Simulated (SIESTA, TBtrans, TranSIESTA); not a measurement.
# 3 atomic layers of Si(001) between CoSi2(001) leads (relaxed at zero bias, lead layers held): electron transport, part 2 of 5

Which level of theory is enough for the transmission of 3 atomic layers of Si(001) between CoSi2(001) leads (relaxed at zero bias, lead layers held)? The current runs along the third cell vector; the first and last atoms are layers of the leads.

SIESTA 5.4.2, TranSIESTA 5.4.2 and TBtrans 5.4.2; PBE, numerical atomic orbitals (DZP), PseudoDojo norm-conserving files converted to PSML; other levels are named step by step (the session's first sound run).

So far. Step 2 (Relaxation with the leads held): The path lists 8 of the run's 9 geometries; the energy of the last one is missing from the table. From the first geometry to the last the energy changes by -0.516 eV. Step 3 (Bulk run of the lead): SIESTA lists orbital radii in bohr. The longest on the lead's atoms, 6.84 bohr, is 3.62 Å, so two such orbitals overlap up to 7.24 Å; the nearest atoms of layers two apart are 12.30 Å apart.

### Step 4. The junction at zero bias

This step: PBE, numerical atomic orbitals (DZP), PseudoDojo norm-conserving files converted to PSML; open system by non-equilibrium Green functions (TranSIESTA 5.4.2).

System of this step: 3 atomic layers of Si(001) between CoSi2(001) leads as built, then relaxed. The cell holds 41 atoms: 12 Co and 29 Si. Its edges and angles: a = 3.818 Å, b = 3.818 Å, c = 38.067 Å, α = 90.0°, β = 90.0°, γ = 90.0°. Regions: left electrode layer, 12 atoms (4 Co and 8 Si); scattering region, 17 atoms (4 Co and 13 Si); right electrode layer, 12 atoms (4 Co and 8 Si). The structure's axis is c.

The scattering region is made self-consistent with the leads attached; the density comes from a contour in the complex plane, and the charge is free to flow in or out.

Contents of DEV.fdf:

```
SystemLabel DEV
NumberOfAtoms 41
NumberOfSpecies 2
%block ChemicalSpeciesLabel
  1 27 Co
  2 14 Si
%endblock ChemicalSpeciesLabel
LatticeConstant 1.0 Ang
%block LatticeVectors
  3.818377 0.000000 0.000000
  0.000000 3.818377 0.000000
  0.000000 0.000000 38.066500
%endblock LatticeVectors
AtomicCoordinatesFormat Ang
%block AtomicCoordinatesAndAtomicSpecies
  0.000000 0.000000 0.675000 1
  1.909188 0.000000 2.025000 2
  0.000000 1.909188 2.025000 2
  1.909188 1.909188 3.375000 1
  1.909188 0.000000 4.725000 2
  0.000000 1.909188 4.725000 2
  0.000000 0.000000 6.075000 1
  1.909188 0.000000 7.425000 2
  0.000000 1.909188 7.425000 2
  1.909188 1.909188 8.775000 1
  1.909188 0.000000 10.125000 2
  0.000000 1.909188 10.125000 2
  0.000000 0.000000 11.459499 1
  1.909189 -0.000000 12.729593 2
  -0.000000 1.909189 12.757757 2
  1.909188 1.909189 14.145720 1
  1.909188 -0.000000 15.299402 2
  -0.000000 1.909188 15.454246 2
  -0.000000 -0.000000 16.975763 2
  1.909188 -0.000000 18.359115 2
  1.909188 1.909188 19.743774 2
  1.909188 -0.000000 21.424940 2
  -0.000000 1.909188 21.267807 2
  -0.000000 -0.000000 22.575563 1
  1.909188 -0.000000 24.003256 2
  -0.000000 1.909188 23.972328 2
  1.909189 1.909188 25.274215 1
  1.909188 -0.000000 26.638332 2
  -0.000000 1.909188 26.622827 2
  0.000000 0.000000 27.941500 1
  1.909188 0.000000 29.291500 2
  0.000000 1.909188 29.291500 2
  1.909188 1.909188 30.641500 1
  1.909188 0.000000 31.991500 2
  0.000000 1.909188 31.991500 2
  0.000000 0.000000 33.341500 1
  1.909188 0.000000 34.691500 2
  0.000000 1.909188 34.691500 2
  1.909188 1.909188 36.041500 1
  1.909188 0.000000 37.391500 2
  0.000000 1.909188 37.391500 2
%endblock AtomicCoordinatesAndAtomicSpecies
XC.Functional GGA
XC.Authors PBE
PAO.BasisSize DZP
PAO.EnergyShift 0.01 Ry
PAO.SplitNorm 0.15
Mesh.Cutoff 300 Ry
ElectronicTemperature 300 K
Spin non-polarized
MaxSCFIterations 200
SCF.MustConverge true
SCF.DM.Tolerance 0.002
SCF.H.Tolerance 0.03 eV
TS.SCF.DM.Tolerance 0.0001
TS.SCF.H.Tolerance 2.205e-04 Ry
SCF.Mixer.Method Pulay
SCF.Mixer.Weight 0.05
SCF.Mixer.History 10
WriteMullikenPop 1
%block kgrid.MonkhorstPack
  8 0 0 0.0
  0 8 0 0.0
  0 0 2 0.0
%endblock kgrid.MonkhorstPack
%block TS.Elecs
  Left
  Right
%endblock TS.Elecs
%block TS.Elec.Left
  HS ELEC.TSHS
  DM-init bulk
  chemical-potential Left
  semi-inf-direction -A3
  electrode-position 1
  bulk true
  Eta 0.0001 eV
  Out-of-core true
  tbt.Out-of-core false
%endblock TS.Elec.Left
%block TS.Elec.Right
  HS ELEC.TSHS
  DM-init bulk
  chemical-potential Right
  semi-inf-direction +A3
  electrode-position end -1
  bulk true
  Eta 0.0001 eV
  Out-of-core true
  tbt.Out-of-core false
%endblock TS.Elec.Right
%block TS.ChemPots
  Left
  Right
%endblock TS.ChemPots
%block TS.ChemPot.Left
  mu V/2
  contour.eq
    begin
      C-Left
      T-Left
    end
%endblock TS.ChemPot.Left
%block TS.Contour.C-Left
  part circle
  from -120.0 eV + V/2 to -10 kT + V/2
  points 40
  method g-legendre
%endblock TS.Contour.C-Left
%block TS.Contour.T-Left
  part tail
  from prev to inf
  points 10
  method g-fermi
%endblock TS.Contour.T-Left
%block TS.ChemPot.Right
  mu -V/2
  contour.eq
    begin
      C-Right
      T-Right
    end
%endblock TS.ChemPot.Right
%block TS.Contour.C-Right
  part circle
  from -120.0 eV - V/2 to -10 kT - V/2
  points 40
  method g-legendre
%endblock TS.Contour.C-Right
%block TS.Contour.T-Right
  part tail
  from prev to inf
  points 10
  method g-fermi
%endblock TS.Contour.T-Right
TS.Elecs.Neglect.Principal true
TS.Contours.Eq.Pole 2.5 eV
%block TS.Contours.nEq
  neq
%endblock TS.Contours.nEq
%block TS.Contour.nEq.neq
  part line
  from -|V|/2 - 5 kT to |V|/2 + 5 kT
  delta 0.02 eV
  method mid-rule
%endblock TS.Contour.nEq.neq
Diag.ParallelOverK true
SaveElectrostaticPotential true
DM.UseSaveDM true
SolutionMethod transiesta
TS.Voltage 0 eV
TS.SCF.dQ.Converge false
TS.Contours.nEq.Eta 0.005 eV
```

The run is started by

```
$ OMP_NUM_THREADS=1 mpirun -n 4 siesta DEV.fdf > dzp.scf0.out
```

The program printed:

```text
[set-up: chosen lines alone; mixer, timer, moment and ruler lines and repeats of a warning are left out throughout]
                           *  WELCOME TO SIESTA  *
reinit: Reading from file DEV.fdf
reinit: System Label: DEV
Semicore shell(s) with  8 electrons included in the valence for Co
# WARNING: This information might be incomplete!
siesta: System type = bulk
initatomlists: Number of atoms, orbitals, and projectors:     41   605   738
redata: Spin configuration                          = none
redata: Mesh Cutoff                                 =   300.0000 Ry
redata: Max. number of SCF Iter                     =      200
Total number of electrons:   320.000000
siesta: k-grid: Number of k-points = 77
Electrode: Left has very few k-points in the semi-infinite direction, at least 20 is recommended.
ts: Voltage                                         =    0.0000 Volts
ts: Electronic temperature                          =  300.000000 K
ts: Solution method                                 =    BTD
ts:           >> Electrodes <<
ts: >> Left
ts:   Semi-infinite direction for electrode         = negative wrt. E3
ts:   Chemical shift                                =    0.000000 eV
ts:   Electronic temperature                        =  300.000000 K
ts:   Bulk H, S in electrode region                 =    T
ts: >> Right
ts:   Semi-infinite direction for electrode         = positive wrt. E3
ts:   Chemical shift                                =    0.000000 eV
ts:   Electronic temperature                        =  300.000000 K
ts:   Bulk H, S in electrode region                 =    T
ts:            >> Residual contour <<
ts:    Number of poles                              =   16
ts:          >> Equilibrium contour <<
 Left principal cell is perfect!
 Right principal cell is perfect!
Attempting to read DM, EDM from TSDE file... Failed...
Attempting to read DM from file... Failed...
transiesta: Initialization run using siesta
InitMesh: MESH = 40 x 40 x 400 = 640000
InitMesh: Mesh cutoff (required, used) =   300.000   303.294 Ry
[...]
iscf     Eharris(eV)        E_KS(eV)     FreeEng(eV)     dDmax    Ef(eV) dHmax(eV)
   scf:    1   -52466.044628   -53081.741458   -53081.786155  1.722481 -3.552856 42.671673
   scf:    2   -52340.797671   -52941.913848   -52941.941655  0.233513 -3.416427242.941006
   scf:    3   -53353.841773   -53214.999847   -53215.022298  0.094910 -3.986948 86.966224
   scf:    4   -53307.805939   -53275.253342   -53275.280687  0.051465 -4.250557 41.492619
   scf:    5   -53276.333659   -53285.104290   -53285.134708  0.035933 -4.474168 41.254497
   scf:    6   -53309.983364   -53304.627099   -53304.653763  0.034910 -4.707197 13.539387
   scf:    7   -53307.935547   -53307.993664   -53308.019649  0.027968 -4.839701  6.373121
   scf:    8   -53308.508097   -53308.304970   -53308.330815  0.011702 -4.830494  3.294318
   scf:    9   -53308.547301   -53308.445753   -53308.471634  0.009330 -4.826697  0.999796
   scf:   10   -53308.999690   -53308.743615   -53308.769865  0.033797 -4.820786  1.474723
   scf:   11   -53309.181479   -53308.983046   -53309.009836  0.036341 -4.813908  0.943710
   scf:   12   -53309.152759   -53309.074521   -53309.101529  0.024126 -4.811654  0.315012
   scf:   13   -53309.111671   -53309.094945   -53309.122088  0.011844 -4.812236  0.075559
   scf:   14   -53309.100479   -53309.097899   -53309.125069  0.003101 -4.811884  0.072609
   scf:   15   -53309.100181   -53309.099094   -53309.126273  0.001120 -4.810848  0.042540
   scf:   16   -53309.101351   -53309.100280   -53309.127469  0.002346 -4.809897  0.043752
   scf:   17   -53309.101577   -53309.101023   -53309.128208  0.001645 -4.807928  0.021843
SCF Convergence by DM+H criterion
max |DM_out - DM_in|         :     0.0016448774
max |H_out - H_in|      (eV) :     0.0218429450
SCF cycle converged after 17 iterations
[...]
*  WELCOME TO TRANSIESTA  *
[...]
transiesta: Initializing bulk DM in electrodes.
[...]
transiesta: Charge distribution, target =    320.00000
Total charge                  [Q]  :    320.05622
Device                        [D]  :    118.08625
Left                          [E1] :    98.11210
Left                 / device [C1] :     1.93487
Right                         [E2] :    98.11210
Right                / device [C2] :     1.92300
Other                         [O]  :      1.88790
Excess charge                [dQ]  :  5.62217E-02
ts-q:         D        E1        C1        E2        C2         dQ
ts-q:   119.585    98.112     2.384    98.112     2.150  0.223E+01
[...]
iscf     Eharris(eV)        E_KS(eV)     FreeEng(eV)     dDmax    Ef(eV) dHmax(eV)
ts-scf:    1   -64856.742492   -64908.196796   -64908.196796  0.369697 -4.807928 51.439923
ts-q:   606.446    98.112  -222.722    98.112  -775.517 -0.514E+03
ts-scf:    2  8111804.238285  1941849.392339  1941849.392339630.057324 -4.807928**********
ts-q:   220.032    98.112  -219.463    98.112     2.003 -0.119E+03
ts-scf:    3   567323.715887   174673.022966   174673.022966629.697290 -4.807928**********
[... further lines left out ...]
ts-q:   118.218    98.112     1.873    98.112     1.793 -0.413E-02
ts-scf:   30   -64901.362994   -64901.353168   -64901.353168  0.001888 -4.807928  0.022747
ts-q:   118.218    98.112     1.872    98.112     1.793 -0.504E-02
ts-scf:   31   -64901.306397   -64901.329863   -64901.329863  0.001078 -4.807928  0.006942
ts-q:   118.219    98.112     1.871    98.112     1.792 -0.547E-02
ts-scf:   32   -64901.307275   -64901.318608   -64901.318608  0.000347 -4.807928  0.016089
ts-q:   118.219    98.112     1.871    98.112     1.792 -0.569E-02
ts-scf:   33   -64901.321139   -64901.319894   -64901.319894  0.000276 -4.807928  0.020297
ts-q:   118.218    98.112     1.871    98.112     1.793 -0.570E-02
ts-scf:   34   -64901.350653   -64901.335275   -64901.335275  0.000611 -4.807928  0.023671
ts-q:   118.218    98.112     1.872    98.112     1.793 -0.510E-02
ts-scf:   35   -64901.347205   -64901.341190   -64901.341190  0.000346 -4.807928  0.003318
ts-q:   118.218    98.112     1.872    98.112     1.793 -0.526E-02
ts-scf:   36   -64901.343215   -64901.342218   -64901.342218  0.000315 -4.807928  0.004567
ts-q:   118.218    98.112     1.872    98.112     1.793 -0.511E-02
ts-scf:   37   -64901.349923   -64901.346057   -64901.346057  0.000192 -4.807928  0.004442
ts-q:   118.218    98.112     1.872    98.112     1.794 -0.504E-02
ts-scf:   38   -64901.353016   -64901.349531   -64901.349531  0.000146 -4.807928  0.003383
ts-q:   118.217    98.112     1.872    98.112     1.794 -0.503E-02
ts-scf:   39   -64901.351011   -64901.350270   -64901.350270  0.000186 -4.807928  0.002023
ts-q:   118.217    98.112     1.872    98.112     1.794 -0.495E-02
ts-scf:   40   -64901.352088   -64901.351172   -64901.351172  0.000134 -4.807928  0.001484
ts-q:   118.217    98.112     1.872    98.112     1.794 -0.502E-02
ts-scf:   41   -64901.347249   -64901.349217   -64901.349217  0.000034 -4.807928  0.001171
SCF Convergence by DM+H criterion
max |DM_out - DM_in|         :     0.0000339314
max |H_out - H_in|      (eV) :     0.0011713257
     Q(TS) - Q(dev)          :    -0.0050189657
SCF cycle converged after 41 iterations
[...]
siesta: E_KS(eV) =           -53312.1070
[...]
Max    2.646743    constrained
[...]
Max    2.646743    constrained
[...]
transiesta: Charge distribution, target =    320.00000
Total charge                  [Q]  :    319.99498
Device                        [D]  :    118.21737
Left                          [E1] :    98.11210
Left                 / device [C1] :     1.87164
Right                         [E2] :    98.11210
Right                / device [C2] :     1.79387
Other                         [O]  :      1.88790
Excess charge                [dQ]  : -5.01897E-03
[...]
siesta: Final energy (eV):
siesta:  Band Struct. =   -8939.918364
siesta:       Kinetic =   23433.307536
siesta:       Hartree =   36143.198098
siesta:         Edftu =       0.000000
siesta:       Eso     =       0.000000
siesta:    Ext. field =       0.000000
siesta:         Exch. =   -9830.865860
siesta:         Corr. =    -587.074776
siesta:     Bulk bias =       0.000000
siesta:   Exch.-corr. =  -10417.940636
siesta:  Ion-electron =  -96457.434435
siesta:       Ion-ion =   -6013.237543
siesta:       Ekinion =       0.000000
siesta: D3 dispersion =       0.000000
siesta:         Total =  -53312.106980
ts:         E-dN  =       0.000000
ts:     Band Stru =   -3156.406417
ts:       Kinetic =    7971.704786
ts:      Ion-elec =  -92585.073922
ts:         Total =  -64901.349217
siesta:         Fermi =      -4.807928
[...]
WARNING: BASIS_ENTHALPY and BASIS_HARRIS_ENTHALPY files are deprecated. They will be removed in future releases.
[...]
Job completed
Job completed
```

The job ended after 23 min (4 MPI ranks of Arm Neoverse V1, shared host; peak memory 1.6 GiB).

This step gave:

* orbitals: 605
* excess charge of the open region: -0.00502 e

The open region is not held to a fixed charge; it ends 0.0050 electron under neutrality, which is small.

(Continued in part 3 of 5.)

[Logs are printed without paths, hosts, clocks, repeated set-up lines and the standing remarks that a program may print on its own settings, such as how far it seeks lower states.]

[Hosts, paths, dates, database ids (printed as entryN), source tags and the programs' standing remarks are cut or masked in the printed files.]

[The hand estimate by Mott's formula is printed only where it lies within 25 % of the full integral.]
